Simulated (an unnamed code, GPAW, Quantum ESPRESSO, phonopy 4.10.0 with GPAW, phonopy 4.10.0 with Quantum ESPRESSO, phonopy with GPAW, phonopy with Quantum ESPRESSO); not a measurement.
# K3TeBr (Pm-3m): frozen phonons in the unit cell

Wanted: relaxed cell and Γ modes of K3TeBr (Pm-3m), from more than one program.

Main program and level: Quantum ESPRESSO 7.5; DFT PBEsol, plane waves, GBRV ultrasoft pseudopotentials (first level).

Report form: the programs' logs are mostly left out.

The structure was built from a prototype and need not be the compound's stable phase.

### Step 1. The starting structure

The structure is cubic, space group Pm-3m (No. 221). Conventional cell: a = 6.821 Å, b = 6.821 Å, c = 6.821 Å, α = 90.00°, β = 90.00°, γ = 90.00°. Br has 12 K at 4.82 Å nearest. Te has 6 K at 3.41 Å nearest. Nearest to K lie 2 Te at 3.41 Å. Farther neighbours and most contacts between anions are not listed.

### Step 2. A probe with smearing

A cheap run with smearing and empty bands tells whether the crystal has a gap, which sets the smearing width and the k meshes later on.

This step: DFT PBEsol, scalar-relativistic, plane waves, PAW; PAW set soft_1 (unnamed code).

File input.yaml:

```yaml
crystal:
  lattice:
    - [6.821, 0.0, 0.0]
    - [0.0, 6.821, 0.0]
    - [0.0, 0.0, 6.821]
  atoms:
    - { symbol: Br, position: [0.0, 0.0, 0.0] }
    - { symbol: Te, position: [0.5, 0.5, 0.5] }
    - { symbol: K, position: [0.5, 0.5, 0.0] }
    - { symbol: K, position: [0.5, 0.0, 0.5] }
    - { symbol: K, position: [0.0, 0.5, 0.5] }
kpoints:
  mp_grid: { grid: [4, 4, 4] }
hamiltonian:
  xc: pbesol
  pseudopotentials: { kind: paw, paw: { folder: soft_1 }, xc_functional: pbe }
scf:
  occupations: { method: gaussian, width: 0.1 }
output:
  forces: true
  stress: true
  eigenvalues: true
```

Started as:

```console
dft run input.yaml --threads 4 --pin off --max-ram 9216MiB --backend cpu --events-out ev --progress --plain --runs-dir out
```

Wall time 2.6 s (4 threads of Intel Xeon at 2.70GHz, shared host); peak memory 0.64 GiB; 8.5 s of CPU time.

Worked out from the results:

```yaml
pressure: -0.9859 GPa
gap_on_the_k_mesh: 1.912 eV
volume_per_atom: 63.47 Å³
```

A gap of 1.9 eV opens on this mesh, so the crystal is taken as an insulator; the start stands at -0.99 GPa.

### Step 3. The level's own cell, Quantum ESPRESSO PBEsol

A level has its own equilibrium cell, which is sought here; levels that aren't relaxed below take the first one's cell. Plane waves with GBRV ultrasoft potentials: the basis doesn't move with the atoms and converges with the cutoff.

This step: DFT PBEsol, plane waves, GBRV ultrasoft pseudopotentials (Quantum ESPRESSO 7.5).

File relax.py:

```python
import os
import numpy as np
from ase.io import read, write
from ase.calculators.espresso import Espresso, EspressoProfile
from ase.constraints import FixSymmetry
from ase.optimize import BFGS
from ase.filters import FrechetCellFilter

def calculator(label):
    return Espresso(profile=EspressoProfile(command='mpirun -n 4 pw.x -nk 4', pseudo_dir=os.path.abspath('pseudo')), directory=label,
                    pseudopotentials={'Br': 'Br.upf', 'Te': 'Te.upf', 'K': 'K.upf'}, kpts=(4, 4, 4),
                    input_data=dict(ecutwfc=54.0, ecutrho=324.0, occupations='smearing', smearing='gaussian', degauss=0.002, conv_thr=1e-10,
                                    mixing_beta=0.7, electron_maxstep=200, tprnfor=True, tstress=True, disk_io='none'))

atoms = read('POSCAR')
atoms.set_constraint(FixSymmetry(atoms, symprec=1e-3))
atoms.calc = calculator('relax')
opt = BFGS(FrechetCellFilter(atoms), trajectory='relax.traj')
if not opt.run(fmax=0.002, steps=80):
    raise RuntimeError('relaxation not converged')
print('cell', atoms.cell.cellpar().round(4), 'volume per atom', round(atoms.get_volume() / len(atoms), 4))
```

File POSCAR:

```
Br Te K 
 1.0000000000000000
     6.8209999999999997    0.0000000000000000    0.0000000000000000
     0.0000000000000000    6.8209999999999997    0.0000000000000000
     0.0000000000000000    0.0000000000000000    6.8209999999999997
 Br  Te  K  
   1   1   3
Direct
  0.0000000000000000  0.0000000000000000  0.0000000000000000
  0.5000000000000000  0.5000000000000000  0.5000000000000000
  0.5000000000000000  0.5000000000000000  0.0000000000000000
  0.5000000000000000  0.0000000000000000  0.5000000000000000
  0.0000000000000000  0.5000000000000000  0.5000000000000000
```

Started as:

```console
python relax.py
```

Relaxation path:

```
step  energy less that of the first step (eV)  volume (Å³)
   1                                   0.0000       317.35
   2                                  -0.0065       316.29
   3                                  -0.1493       280.52
   4                                  -0.1539       271.94
   5                                  -0.1542       273.37
```

| conventional cell, symmetrised | before | after | change |
| --- | --- | --- | --- |
| a (Å) | 6.821 | 6.490 | -4.9 % |
| b (Å) | 6.821 | 6.490 | -4.9 % |
| c (Å) | 6.821 | 6.490 | -4.9 % |
| volume (Å³/atom) | 63.47 | 54.67 | -13.9 % |

Final coordinates:

```xyz
5
Lattice="6.4901 0.0000 0.0000 0.0000 6.4901 0.0000 0.0000 0.0000 6.4901" Properties=species:S:1:pos:R:3 pbc="T T T"
Br    0.0000    0.0000    0.0000
Te    3.2451    3.2451    3.2451
K     3.2451    3.2451    0.0000
K     3.2451    0.0000    3.2451
K     0.0000    3.2451    3.2451
```

Numbers from this step:

```
volume per atom : 54.67 Å³
```

The cutoff is raised for this step, since the stress converges more slowly than the forces and a low one would shrink the cell.

### Step 4. Displaced cells, Quantum ESPRESSO PBEsol (own cell)

At the zone centre all cells move alike, so single atoms of the unit cell are moved, by 0.02 Å along the few directions that symmetry leaves unlike.

File forces.py:

```python
import os
import numpy as np
from ase.io import read, write
from ase.calculators.espresso import Espresso, EspressoProfile
from glob import glob

def calculator(label):
    return Espresso(profile=EspressoProfile(command='mpirun -n 4 pw.x -nk 4', pseudo_dir=os.path.abspath('pseudo')), directory=label,
                    pseudopotentials={'Br': 'Br.upf', 'Te': 'Te.upf', 'K': 'K.upf'}, kpts=(4, 4, 4),
                    input_data=dict(ecutwfc=40.0, ecutrho=240.0, occupations='smearing', smearing='gaussian', degauss=0.002, conv_thr=1e-10,
                                    mixing_beta=0.7, electron_maxstep=200, tprnfor=True, tstress=False, disk_io='none'))

forces = []
for name in sorted(glob('POSCAR-*')):
    atoms = read(name, format='vasp')
    atoms.calc = calculator(name.replace('POSCAR', 'disp'))
    forces.append(atoms.get_forces())
    print(name, 'energy', round(atoms.get_potential_energy(), 6), 'eV  largest force', round(float(abs(forces[-1]).max()), 5), 'eV/A', flush=True)
np.save('forces.npy', np.array(forces))
```

File POSCAR:

```
Br Te K 
 1.0000000000000000
     6.4901172000000020    0.0000000000000000    0.0000000000000000
     0.0000000000000000    6.4901172000000020    0.0000000000000000
     0.0000000000000000    0.0000000000000000    6.4901172000000020
 Br  Te  K  
   1   1   3
Direct
  0.0000000000000000  0.0000000000000000  0.0000000000000000
  0.5000000000000000  0.5000000000000000  0.5000000000000000
  0.5000000000000000  0.5000000000000000  0.0000000000000000
  0.5000000000000000  0.0000000000000000  0.5000000000000000
  0.0000000000000000  0.5000000000000000  0.5000000000000000
```

File displace.py:

```python
import phonopy
from phonopy.interface.calculator import read_crystal_structure, write_supercells_with_displacements

cell, info = read_crystal_structure('POSCAR', interface_mode='vasp')
ph = phonopy.Phonopy(cell, supercell_matrix=[1, 1, 1], primitive_matrix='P')
ph.generate_displacements(distance=0.02)
write_supercells_with_displacements('vasp', ph.supercell, ph.supercells_with_displacements)
ph.save('phonopy_disp.yaml')
print(len(ph.supercells_with_displacements), 'displaced supercells of', len(ph.supercell), 'atoms')
```

Started as:

```console
python displace.py
python forces.py
```

The largest force components lie between 0.0066 and 0.070 eV/Å. The forces are taken at 40 Ry, well under the cutoff of the relaxation, so they carry a larger basis error.

### Step 5. From forces to phonons, Quantum ESPRESSO PBEsol (own cell)

Forces over shifts give the constants, symmetry fills in the rest, and the drift of the forces is removed so that the acoustic modes vanish at Γ.

File phonons.py:

```python
import numpy as np
import phonopy

ph = phonopy.load('phonopy_disp.yaml', produce_fc=False, is_nac=False)
f = np.load('forces.npy')
ph.forces = f - f.mean(axis=1, keepdims=True)
ph.produce_force_constants()
ph.symmetrize_force_constants()
ph.run_qpoints([[0, 0, 0]])
print('THz', np.round(ph.qpoints.frequencies[0], 3))
ph.set_irreps([0, 0, 0], degeneracy_tolerance=0.05)
ph.show_irreps()
```

Started as:

```console
python phonons.py
```

Worked out from the results:

```
highest optical zone-centre mode (no LO-TO term) : 183.1 cm⁻¹
lowest optical zone-centre mode                  : -55.58 cm⁻¹
```

No LO-TO term; unit eigenvectors of the mass-weighted matrix. Modes at Γ, with each element's share of the kinetic energy (negative means imaginary):

```csv
mode,frequency (cm⁻¹),symmetry,Br %,Te %,K %
1,-55.6,T1u,50,0,50
2,-55.6,T1u,50,0,50
3,-55.6,T1u,50,0,50
4,-38.1,T2u,0,0,100
5,-38.1,T2u,0,0,100
6,-38.1,T2u,0,0,100
7,0.0,T1u,25,39,36
8,0.0,T1u,25,39,36
9,0.0,T1u,25,39,36
10,52.7,T1u,25,42,33
11,52.7,T1u,25,42,33
12,52.7,T1u,25,42,33
13,183.1,T1u,0,19,81
14,183.1,T1u,0,19,81
15,183.1,T1u,0,19,81
```

Displacements in mode 1 (-55.6 cm⁻¹), the largest set to 1:
```
Br1  0.00  1.00  0.19
Te2  0.00  0.01  0.00
K3   0.00 -1.00 -0.01
K4   0.00 -0.07 -0.19
K5   0.00 -1.00 -0.19
```

Displacements in mode 13 (183.1 cm⁻¹), the largest set to 1:
```
Br1  0.00  0.00 -0.01
Te2  0.00  0.03 -0.27
K3   0.00  0.01  1.00
K4   0.00 -0.10 -0.05
K5   0.00  0.01 -0.05
```

The lowest optical mode at Γ is imaginary, 56i cm⁻¹.

### Step 6. Relaxing the cell, GPAW LDA

A level has its own equilibrium cell, which is sought here; levels that aren't relaxed below take the first one's cell. Plane waves don't move with the atoms and converge with the cutoff; the PAW setups add fixed atomic parts.

This step: DFT LDA, scalar-relativistic, plane waves, GPAW PAW setups (GPAW 26.7.0).

File relax.py:

```python
import os
import numpy as np
from ase.io import read, write
from gpaw import GPAW, PW, FermiDirac
from ase.constraints import FixSymmetry
from ase.optimize import BFGS
from ase.filters import FrechetCellFilter

def calculator(label):
    return GPAW(mode=PW(650), xc='LDA', kpts={'size': (4, 4, 4), 'gamma': True}, occupations=FermiDirac(0.01),
                convergence={'forces': 1e-4, 'density': 1e-7}, maxiter=200, txt=label + '.txt')

atoms = read('POSCAR')
atoms.set_constraint(FixSymmetry(atoms, symprec=1e-3))
atoms.calc = calculator('relax')
opt = BFGS(FrechetCellFilter(atoms), trajectory='relax.traj')
if not opt.run(fmax=0.002, steps=80):
    raise RuntimeError('relaxation not converged')
print('cell', atoms.cell.cellpar().round(4), 'volume per atom', round(atoms.get_volume() / len(atoms), 4))
```

POSCAR is that of step 4.

Started as:

```console
mpirun -n 4 gpaw python relax.py
```

Relaxation path:

```
step  energy less that of the first step (eV)  volume (Å³)
   1                                   0.0000       273.37
   2                                  -0.0018       272.89
   3                                  -0.0339       254.71
   4                                  -0.0342       256.23
```

| conventional cell, symmetrised | before | after | change |
| --- | --- | --- | --- |
| a (Å) | 6.490 | 6.352 | -2.1 % |
| b (Å) | 6.490 | 6.352 | -2.1 % |
| c (Å) | 6.490 | 6.352 | -2.1 % |
| volume (Å³/atom) | 54.67 | 51.25 | -6.3 % |

Final coordinates:

```
Br Te K
1.0
     6.35151    0.00000    0.00000
     0.00000    6.35151    0.00000
     0.00000    0.00000    6.35151
Br Te K
1 1 3
Direct
  0.00000 0.00000 0.00000
  0.50000 0.50000 0.50000
  0.50000 0.50000 0.00000
  0.50000 0.00000 0.50000
  0.00000 0.50000 0.50000
```

Worked out from the results:

```yaml
volume_per_atom: 51.25 Å³
```

Its volume is 6.3 % below that of the first level. The cutoff is raised for this step, since the stress converges more slowly than the forces and a low one would shrink the cell.

### Step 7. Displaced cells, GPAW LDA (own cell)

File forces.py:

```python
import os
import numpy as np
from ase.io import read, write
from gpaw import GPAW, PW, FermiDirac
from glob import glob
from ase.parallel import parprint, world

def calculator(label):
    return GPAW(mode=PW(600), xc='LDA', kpts={'size': (4, 4, 4), 'gamma': True}, occupations=FermiDirac(0.01),
                convergence={'forces': 1e-4, 'density': 1e-7}, maxiter=200, txt=label + '.txt')

forces = []
for name in sorted(glob('POSCAR-*')):
    atoms = read(name, format='vasp')
    atoms.calc = calculator(name.replace('POSCAR', 'disp'))
    forces.append(atoms.get_forces())
    parprint(name, 'energy', round(atoms.get_potential_energy(), 6), 'eV  largest force', round(float(abs(forces[-1]).max()), 5), 'eV/A', flush=True)
if world.rank == 0:
    np.save('forces.npy', np.array(forces))
```

File POSCAR:

```
Br Te K 
 1.0000000000000000
     6.3515083999999984    0.0000000000000000    0.0000000000000000
     0.0000000000000000    6.3515083999999984    0.0000000000000000
     0.0000000000000000    0.0000000000000000    6.3515083999999984
 Br  Te  K  
   1   1   3
Direct
  0.0000000000000000  0.0000000000000000  0.0000000000000000
  0.5000000000000000  0.5000000000000000  0.5000000000000000
  0.5000000000000000  0.5000000000000000  0.0000000000000000
  0.5000000000000000  0.0000000000000000  0.5000000000000000
  0.0000000000000000  0.5000000000000000  0.5000000000000000
```

displace.py is that of step 4.

Started as:

```console
python displace.py
mpirun -n 4 gpaw python forces.py
```

Worked out from the results:

- net force left over, by displaced cell: 0, 0, 0 eV/Å

The largest force components lie between 0.0075 and 0.081 eV/Å.

### Step 8. From forces to phonons, GPAW LDA (own cell)

phonons.py is that of step 5.

Started as:

```console
python phonons.py
```

Numbers from this step:

```yaml
highest_optical_zone_centre_mode_no_lo_to_term: 199.4 cm⁻¹
lowest_optical_zone_centre_mode: -61.47 cm⁻¹
```

No LO-TO term; unit eigenvectors of the mass-weighted matrix. Modes at Γ, with each element's share of the kinetic energy (negative means imaginary):

```
mode  frequency (cm⁻¹)  symmetry  Br %  Te %  K %
   1             -61.5       T1u    48     0   51
   2             -61.5       T1u    48     0   51
   3             -61.5       T1u    48     0   51
   4             -45.8       T2u     0     0  100
   5             -45.8       T2u     0     0  100
   6             -45.8       T2u     0     0  100
   7               0.0       T1u    25    39   36
   8               0.0       T1u    25    39   36
   9               0.0       T1u    25    39   36
  10              50.8       T1u    27    42   31
  11              50.8       T1u    27    42   31
  12              50.8       T1u    27    42   31
  13             199.4       T1u     0    19   81
  14             199.4       T1u     0    19   81
  15             199.4       T1u     0    19   81
```

The highest optical mode goes from 183 cm⁻¹ in the first level to 199 cm⁻¹, in a cell 6.3 % smaller, which alone would push it that way.

### Step 9. The two compared: Quantum ESPRESSO PBEsol GBRV ultrasoft 40 (own cell) and GPAW LDA 600 (own cell)

Both runs label their modes, so like is set beside like.

Numbers from this step:

```
root-mean-square difference : 9.53 cm⁻¹
largest difference          : 16.31 cm⁻¹
```

Optical modes, paired by symmetry label. Frequencies side by side, by row:

```
q (reciprocal lattice)  mode  Quantum ESPRESSO PBEsol GBRV ultrasoft 40 (own cell) (cm⁻¹)  GPAW LDA 600 (own cell) (cm⁻¹)
                 0 0 0     1                                                       -55.58                          -61.47
                 0 0 0     2                                                       -55.58                          -61.47
                 0 0 0     3                                                       -55.58                          -61.47
                 0 0 0     4                                                       -38.12                           -45.8
                 0 0 0     5                                                       -38.12                           -45.8
                 0 0 0     6                                                       -38.12                           -45.8
                 0 0 0    10                                                        52.69                           50.83
                 0 0 0    11                                                        52.69                           50.83
                 0 0 0    12                                                        52.69                           50.83
                 0 0 0    13                                                        183.1                           199.4
                 0 0 0    14                                                        183.1                           199.4
                 0 0 0    15                                                        183.1                           199.4
```

The largest difference on the solved modes is 16.3 cm⁻¹, 8.9 % of the first level's highest frequency, on a mode that goes from 183 to 199 cm⁻¹.

(Continued in part 2 of 2.)

[Host names and launcher messages were left out of these logs when they were recorded.]

[Logs are printed without paths, hosts, clocks, repeated set-up lines and the standing remarks that a program may print on its own settings, such as how far it seeks lower states.]

[Hosts, paths, dates, database ids (printed as entryN), source tags and the programs' standing remarks are cut or masked in the printed files.]
